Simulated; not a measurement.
**Slab bands of 1 layer of Ag on Au(111)**

Aim: the slab bands of 1 layer of Ag on Au(111), with their weight on the outer layers.

Main program and level: unnamed code; plane-wave DFT, PBE, built-in PAW, in the first sound run; inputs show where later runs differ.

Most raw output is cut from this account.

## Step 1: The starting structure

The cell holds 9 atoms: 8 Au and 1 Ag. Its edges and angles: a = 2.885 Å, b = 2.885 Å, c = 36.845 Å, α = 90.0°, β = 90.0°, γ = 60.0°. Vacuum lies along c.

## Step 2: Relaxation

The structure is relaxed first, because levels and dipoles at a surface follow the positions of the outer atoms.

File input.yaml:

```yaml
crystal:
  lattice:
    - [2.8849956672, 0.0, 0.0]
    - [1.4424978336, 2.4984795376, 0.0]
    - [0.0, 0.0, 36.8447127863]
  atoms:
    - { symbol: Au, position: [0.3333333333, 0.3333333333, 0.244268426] }
    - { symbol: Au, position: [0.6666666667, 0.6666666667, 0.3082013195] }
    - { symbol: Au, position: [0.0, 0.0, 0.372134213] }
    - { symbol: Au, position: [0.3333333333, 0.3333333333, 0.4360671065] }
    - { symbol: Au, position: [0.6666666667, 0.6666666667, 0.5] }
    - { symbol: Au, position: [0.0, 0.0, 0.5639328935] }
    - { symbol: Au, position: [0.3333333333, 0.3333333333, 0.627865787] }
    - { symbol: Au, position: [0.6666666667, 0.6666666667, 0.6917986805] }
    - { symbol: Ag, position: [0.0, 0.0, 0.755731574] }
kpoints:
  mp_grid: { grid: [18, 18, 1] }
hamiltonian:
  xc: pbe
scf:
  occupations: { method: fermi_dirac, width: 0.1 }
  convergence: { dr2_threshold: 1.0e-08 }
efield:
  axis: 3
  dipole_correction: true
  ramp_position: 0.97
  ramp_width: 0.06
relax:
  f_tol: 0.01
  max_steps: 60
  constraints: [{ sites: [2, 3, 4, 5] }]
output:
  write_potential: true
  write_density: true
  volumetric_format: npy
```

On the command line:

```sh
$ dft run input.yaml --threads 4 --pin off --max-ram 12288MiB --backend cpu --events-out ev --progress --plain --runs-dir out
```

Wall time 99 s (4 threads of Arm Neoverse V2, shared host); peak memory 1.2 GiB.

The steps of the relaxation:

| step | energy less that of the first step (eV) | largest force component (eV/Å) |
| --- | --- | --- |
| 1 | 0.0000 | 0.4842 |
| 2 | -0.0847 | 0.1683 |
| 3 | -0.1033 | 0.0276 |
| 4 | -0.1035 | 0.0045 |

The run keeps the 6 symmetry operations that it works with, so distortions that break them were not tested.

The atoms that moved most (Å):

| atom | dx | dy | dz | length |
| --- | --- | --- | --- | --- |
| Ag9 | 0.000 | 0.000 | 0.314 | 0.314 |
| Au1 | 0.000 | 0.000 | -0.253 | 0.253 |
| Au8 | 0.000 | 0.000 | 0.230 | 0.230 |
| Au7 | 0.000 | 0.000 | 0.108 | 0.108 |
| Au2 | 0.000 | 0.000 | -0.100 | 0.100 |

Numbers from this step:

```yaml
energy_at_zero_smearing: -112784.4292 eV
work_function_upper_face: 4.670 eV
work_function_lower_face: 5.260 eV
dipole_along_the_normal: 0.02352 e·Å
step_between_the_vacuum_levels: -0.5904 eV
```

The relaxation took 4 steps and lowered the energy by 0.10 eV; the largest force on the free atoms ends at 0.0045 eV/Å.

The work function of the upper face is 4.67 eV.

## Step 3: Bands and layer weights

Projections on the atoms tell how each level spreads over the atomic layers. In a slab this thin or layered, weight on the outer layers doesn't make a level a surface state.

File input.yaml:

```yaml
crystal:
  lattice:
    - [2.8849956672, 0.0, 0.0]
    - [1.4424978336, 2.4984795376, 0.0]
    - [0.0, 0.0, 36.8447127863]
  atoms:
    - { symbol: Au, position: [0.3333333333, 0.3333333333, 0.2374025674] }
    - { symbol: Au, position: [0.6666666667, 0.6666666667, 0.3054791017] }
    - { symbol: Au, position: [0.0, 0.0, 0.372134213] }
    - { symbol: Au, position: [0.3333333333, 0.3333333333, 0.4360671065] }
    - { symbol: Au, position: [0.6666666667, 0.6666666667, 0.5] }
    - { symbol: Au, position: [0.0, 0.0, 0.5639328935] }
    - { symbol: Au, position: [0.3333333333, 0.3333333333, 0.6307922002] }
    - { symbol: Au, position: [0.6666666667, 0.6666666667, 0.6980424463] }
    - { symbol: Ag, position: [0.0, 0.0, 0.764246963] }
kpoints:
  mp_grid: { grid: [18, 18, 1] }
  band_path:
    path: [[0, 0, 0], [0.5, 0, 0], [0.66666667, 0.33333333, 0], [0, 0, 0]]
    npoints: 24
hamiltonian:
  xc: pbe
scf:
  occupations: { method: fermi_dirac, width: 0.05 }
  convergence: { dr2_threshold: 1.0e-09 }
efield:
  axis: 3
  dipole_correction: true
  ramp_position: 0.97
  ramp_width: 0.06
output:
  fatbands: true
  dos: { projected: true, e_range: [-8, 5] }
  write_potential: true
  write_density: true
  volumetric_format: npy
  elf: true
```

Wall time 1.8 min (4 threads); peak memory 1.8 GiB.

This step gave:

```
energy at zero smearing        : -112784.4219 eV
work function, upper face      : 4.656 eV
work function, lower face      : 5.255 eV
dipole along the normal        : 0.02388 e·Å
step between the vacuum levels : -0.5996 eV
```

The density of states has structure finer than the step of the table below, so its rows give means over 0.25 eV, whole bins alone (the curve runs from -8 to 2 eV). Peaks (eV: height): -5.170: 29.2, -4.940: 30.9, -4.450: 31.9, -4.380: 33.4, -4.320: 33.6, -4.160: 27.8, -2.100: 27.6.

Density of states against energy, zero at the Fermi level; means over each step:

| energy (eV) | density of states (states/eV a cell) |
| --- | --- |
| -7.75 | 1.27 |
| -7.50 | 1.69 |
| -7.25 | 2.73 |
| -7.00 | 4.44 |
| -6.75 | 7.14 |
| -6.50 | 11.6 |
| -6.25 | 13.0 |
| -6.00 | 13.5 |
| -5.75 | 14.3 |
| -5.50 | 16.1 |
| -5.25 | 15.9 |
| -5.00 | 18.5 |
| -4.75 | 19.4 |
| -4.50 | 23.8 |
| -4.25 | 25.8 |
| -4.00 | 20.4 |
| -3.75 | 18.2 |
| -3.50 | 19.5 |
| -3.25 | 20.6 |
| -3.00 | 19.4 |
| -2.75 | 18.2 |
| -2.50 | 17.3 |
| -2.25 | 19.5 |
| -2.00 | 22.1 |
| -1.75 | 10.7 |
| -1.50 | 3.30 |
| -1.25 | 2.63 |
| -1.00 | 2.61 |
| -0.75 | 2.53 |
| -0.50 | 2.65 |
| -0.25 | 2.72 |
| 0.00 | 2.81 |
| 0.25 | 2.70 |
| 0.50 | 2.85 |
| 0.75 | 2.81 |
| 1.00 | 2.79 |
| 1.25 | 2.65 |
| 1.50 | 2.58 |
| 1.75 | 2.83 |

Projected DOS per atom over height of the atomic layer and energy from the Fermi level. Layers: Au Au Au Au Au Au Au Au Ag from below.

Ten even steps from '0' (0.02 states/eV) to '9' (4.01 states/eV), each cell a mean:
```
000000000
000000000
000000000
000000000
000000000
000000000
000000000
100000000
555554420
754445551
744444465
645445548
644344449
656555659
466666567
344444545
343333355
244334441
034444330
012222110
000110000
000000000
```
Columns: height of the atomic layer (Å) from 8.75 to 28.2; rows upwards: energy from the Fermi level (eV) from -7.96 to 1.95.

Shares of the projected weight; 9 atomic layers. Electronic bands along the path, in eV, zero at the Fermi level:

| point | band 83 | band 84 | band 85 | band 86 | band 87 | band 88 | band 89 | band 90 |
| --- | --- | --- | --- | --- | --- | --- | --- | --- |
| Γ | -2.33 | -2.33 | -2.12 | -2.12 | -2.06 | -1.99 | -1.99 | -0.56 |
| halfway | -2.32 | -2.11 | -2.01 | -1.93 | -1.27 | -0.44 | 0.47 | 1.66 |
| M | 0.11 | 0.62 | 0.97 | 1.12 | 1.15 | 1.19 | 1.49 | 1.51 |
| halfway | 1.44 | 1.57 | 1.71 | 1.88 | 2.11 | 2.41 | 2.71 | 2.95 |
| K | 2.66 | 2.66 | 2.86 | 3.01 | 3.09 | 3.20 | 3.48 | 4.21 |
| halfway | -2.19 | -2.10 | -2.01 | -1.52 | -0.79 | 0.04 | 0.94 | 2.13 |
| Γ | -2.33 | -2.33 | -2.12 | -2.12 | -2.06 | -1.99 | -1.99 | -0.56 |

Of the projections kept (top two layers, bottom two layers, interior), the largest for each band there; the rest of the weight can lie on other orbitals:

| point | band 83 | band 84 | band 85 | band 86 | band 87 | band 88 | band 89 | band 90 |
| --- | --- | --- | --- | --- | --- | --- | --- | --- |
| Γ | interior 0.59 | interior 0.59 | interior 0.55 | interior 0.55 | top two layers 0.36 | bottom two layers 0.50 | bottom two layers 0.50 | interior 0.42 |
| M | interior 0.76 | interior 0.85 | interior 0.78 | bottom two layers 0.40 | interior 0.79 | interior 0.68 | bottom two layers 0.73 | top two layers 0.82 |
| K | interior 0.96 | interior 0.98 | top two layers 0.59 | interior 0.86 | interior 0.96 | bottom two layers 0.53 | bottom two layers 0.81 | top two layers 0.84 |
| Γ | interior 0.59 | interior 0.59 | interior 0.55 | interior 0.55 | top two layers 0.36 | bottom two layers 0.50 | bottom two layers 0.50 | interior 0.42 |

Surface states, by row:

| point | level (eV from the Fermi level) | share on the top two layers | share on the bottom two layers |
| --- | --- | --- | --- |
| Γ | -0.2817 | 0.3969 | 0.4696 |
| K | -2.957 | 0.8973 | 0.004521 |
| M | -2.619 | 0.9256 | 0.0212 |
| M | -1.329 | 1.00e-6 | 0.9989 |
| M | 1.51 | 0.8164 | 4.04e-5 |

Electrostatic potential energy in the ca plane at fractional y = 0.000, with atoms of Au and Ag within 0.2 Å of it. With pseudopotentials it is smooth inside the atoms' cores, unlike the true potential.

Ten even steps from '0' (-34 eV) to '9' (15 eV), each cell a mean:
```
99720003799999999999998520037999999999999999
89851026898888999888899743358999999999999999
78987678998657898766789877789999999999999999
78998889987436898644689998899999999999999999
78988789987546898754789988899999999999999999
89874347998778999877899864578999999999999999
99730004899889999988998631147999999999999999
99610002799999999999998510026999999999999999
```
Columns run along c (16.0 Å, from fractional 0.51 to 0.95 of the cell; values clipped at the 3rd and 97th percentile), rows up along a (2.9 Å). Atoms in or near the plane, at fractional coordinates: Au at (0.56, 0.00), Ag at (0.76, 0.00).

Valence density in the ca plane at fractional y = 0.000, with atoms of Au and Ag within 0.2 Å of it. It is the smooth field of the valence electrons, not physical close to the nuclei.

Ten steps, logarithmic in the rise over the least value, from '0' (0 e/Å³) to '9' (18 e/Å³), each cell a mean:
```
11368885211111101111112489963100000000000000
21246764212222111222211357642000000000000000
21123432112343211233321123321000000000000000
32112211113453212344321111110000000000000000
32112221113443212344321112210000000000000000
21235543112332111233211245531000000000000000
11257875211221111122111478852100000000000000
11368986311111100111112589973100000000000000
```
Columns run along c (16.0 Å, from fractional 0.51 to 0.95 of the cell), rows up along a (2.9 Å). Atoms in or near the plane, at fractional coordinates: Au at (0.56, 0.00), Ag at (0.76, 0.00).

ELF in the ca plane at fractional y = 0.000, with atoms of Au and Ag within 0.2 Å of it. It is the smooth field of the valence electrons, not physical close to the nuclei.

Ten even steps from '0' (0.00) to '9' (0.81), each cell a mean:
```
22357875322222111222222479863211000000000000
22346664222332212233221356642111000000000000
32233432223443222344322223322110000000000000
42222222223554322455432112222110000000000000
32223322223444222344432122222110000000000000
32235543222333222333321234432110000000000000
22357765322222111222222367753211000000000000
22368975322222111222222479963211000000000000
```
Columns run along c (16.0 Å, from fractional 0.51 to 0.95 of the cell), rows up along a (2.9 Å). Atoms in or near the plane, at fractional coordinates: Au at (0.56, 0.00), Ag at (0.76, 0.00).

The work function of the upper face is 4.66 eV.

## Step 4: With spin-orbit coupling

This step: plane-wave DFT, PBE, fully relativistic PAW with spin-orbit coupling.

Heavy atoms split their bands by spin-orbit coupling, so the bands are run again with fully relativistic files.

input.yaml, the sections that differ from step 3:

```yaml
hamiltonian:
  xc: pbe
  pseudopotentials: { kind: paw_fr }
magnetization:
  noncollinear: true
  spin_orbit: true
scf:
  occupations: { method: fermi_dirac, width: 0.05 }
  convergence: { dr2_threshold: 1.0e-08 }
output:
  fatbands: true
  write_potential: true
  write_density: true
  volumetric_format: npy
kpoints:
  mp_grid: { grid: [18, 18, 1] }
  band_path:
    path: [[0, 0, 0], [0.5, 0, 0], [0.66666667, 0.33333333, 0], [0, 0, 0]]
    npoints: 14
# crystal, efield: as in step 3
```

The job ended after 11 min (4 threads; peak memory 6 GiB; 45 min of CPU time).

This step gave:

```yaml
energy_at_zero_smearing: -113086.6020 eV
work_function_upper_face: 4.673 eV
work_function_lower_face: 5.295 eV
dipole_along_the_normal: 0.02479 e·Å
step_between_the_vacuum_levels: -0.6223 eV
```

Shares of the projected weight; 9 atomic layers. Electronic bands along the path, in eV, zero at the Fermi level:

| point | band 169 | band 170 | band 171 | band 172 | band 173 | band 174 | band 175 | band 176 |
| --- | --- | --- | --- | --- | --- | --- | --- | --- |
| Γ | -2.18 | -2.18 | -1.94 | -1.94 | -1.92 | -1.92 | -1.74 | -1.74 |
| halfway | -1.92 | -1.91 | -1.77 | -1.73 | -1.17 | -1.15 | -0.41 | -0.38 |
| M | 0.88 | 0.88 | 0.93 | 0.93 | 1.07 | 1.07 | 1.10 | 1.10 |
| halfway | 1.65 | 1.69 | 1.82 | 1.85 | 2.04 | 2.06 | 2.30 | 2.35 |
| K | 2.83 | 2.83 | 2.96 | 2.96 | 3.04 | 3.04 | 3.16 | 3.17 |
| halfway | -1.85 | -1.78 | -1.39 | -1.36 | -0.72 | -0.71 | 0.06 | 0.07 |
| Γ | -2.18 | -2.18 | -1.94 | -1.94 | -1.92 | -1.92 | -1.74 | -1.74 |

Of the projections kept (top two layers, bottom two layers, interior), the largest for each band there; the rest of the weight can lie on other orbitals:

| point | band 169 | band 170 | band 171 | band 172 | band 173 | band 174 | band 175 | band 176 |
| --- | --- | --- | --- | --- | --- | --- | --- | --- |
| Γ | interior 0.46 | interior 0.46 | interior 0.61 | interior 0.61 | bottom two layers 0.50 | bottom two layers 0.50 | interior 0.67 | interior 0.67 |
| M | interior 0.61 | interior 0.61 | interior 0.72 | interior 0.72 | interior 0.77 | interior 0.77 | interior 0.78 | interior 0.78 |
| K | top two layers 0.60 | top two layers 0.61 | interior 0.82 | interior 0.87 | interior 0.95 | interior 0.97 | bottom two layers 0.50 | bottom two layers 0.53 |
| Γ | interior 0.46 | interior 0.46 | interior 0.61 | interior 0.61 | bottom two layers 0.50 | bottom two layers 0.50 | interior 0.67 | interior 0.67 |

Surface states, by row:

| point | level (eV from the Fermi level) | share on the top two layers | share on the bottom two layers |
| --- | --- | --- | --- |
| Γ | -0.3637 | 0.459 | 0.4066 |
| Γ | -0.3637 | 0.459 | 0.4066 |
| K | -2.95 | 0.9932 | 1.51e-5 |
| K | -2.845 | 2.01e-5 | 0.9944 |
| K | -2.826 | 0.8608 | 8.02e-5 |
| M | -2.584 | 0.7361 | 0.09958 |
| M | -2.584 | 0.7361 | 0.09958 |
| M | 1.494 | 0.8368 | 9.46e-6 |
| M | 1.494 | 0.8368 | 9.46e-6 |

The work function of the upper face is 4.67 eV.

## Step 5: Close to the zone centre

A Rashba splitting shows at small k, so a short path out of the zone centre is sampled finely.

Edit input.yaml of step 4 so:

```diff
@@ -36,4 +36,2 @@
   mp_grid: { grid: [18, 18, 1] }
-  band_path:
-    path: [[0, 0, 0], [0.5, 0, 0], [0.66666667, 0.33333333, 0], [0, 0, 0]]
-    npoints: 14
+  band_path: { path: [[0, 0, 0], [0.1193, 0, 0]], npoints: 30 }
```

Wall time 9.7 min (4 threads); peak memory 6 GiB.

Shares of the projected weight; 9 atomic layers. The electronic bands at the labelled points (eV, zero at the Fermi level):

| point | band 178 | band 179 | band 180 | band 181 | band 182 | band 183 | band 184 | band 185 |
| --- | --- | --- | --- | --- | --- | --- | --- | --- |
| Γ | -1.61 | -0.57 | -0.57 | -0.36 | -0.36 | 3.41 | 3.41 | 4.24 |
| halfway | -1.28 | -0.33 | -0.32 | -0.03 | 0.02 | 3.44 | 3.44 | 4.30 |
| end | -0.71 | 0.25 | 0.25 | 0.77 | 0.82 | 3.53 | 3.54 | 4.50 |

Of the projections kept (top two layers, bottom two layers, interior), the largest for each band there; the rest of the weight can lie on other orbitals:

| point | band 178 | band 179 | band 180 | band 181 | band 182 | band 183 | band 184 | band 185 |
| --- | --- | --- | --- | --- | --- | --- | --- | --- |
| Γ | bottom two layers 0.66 | interior 0.39 | interior 0.39 | top two layers 0.46 | top two layers 0.46 | interior 0.86 | interior 0.86 | interior 0.65 |
| end | interior 0.53 | interior 0.56 | interior 0.57 | interior 0.43 | bottom two layers 0.52 | interior 0.87 | interior 0.87 | interior 0.63 |

Surface states, by row:

| point | level (eV from the Fermi level) | share on the top two layers | share on the bottom two layers |
| --- | --- | --- | --- |
| end | -1.786 | 0.09728 | 0.6804 |
| Γ | -0.3637 | 0.459 | 0.4066 |
| Γ | -0.3637 | 0.459 | 0.4066 |

The levels on this short path go into the next step.

## Step 6: Spin splitting

This step: plane-wave DFT, PBE, fully relativistic PAW with spin-orbit coupling; spin splitting near the zone centre.

Levels that meet at the zone centre are followed outwards; a split that grows in proportion to k gives the Rashba parameter as ΔE/2k.

Numbers from this step:

* largest split over 2k that stays linear in k: 0.7100 eV Å

Groups of levels that meet at the zone centre and whose split, tested at two k, grows in proportion to k or stays under 1 meV; groups that fail this test are left out. Spin splitting, by row:

| level at the first point (eV from the Fermi level) | states | split at k = 0.030 1/A (eV) | split over 2k (eV Å) |
| --- | --- | --- | --- |
| -2.414 | 2 | 7.00e-4 | 0 |
| -2.343 | 2 | 0.0426 | 0.71 |
| -1.736 | 2 | 5.00e-4 | 0 |
| -0.3637 | 2 | 0.0088 | 0.1467 |

[end of part 1 of 2]

[Logs are printed without paths, hosts, clocks, repeated set-up lines and the standing remarks that a program may print on its own settings, such as how far it seeks lower states.]

[Hosts, paths, dates, database ids (printed as entryN), source tags and the programs' standing remarks are cut or masked in the printed files.]

[Maps of the electrostatic potential energy from the program leave out the sawtooth potential of an applied field or a dipole correction, so their vacuum need not be flat; planar profiles and work functions include it.]
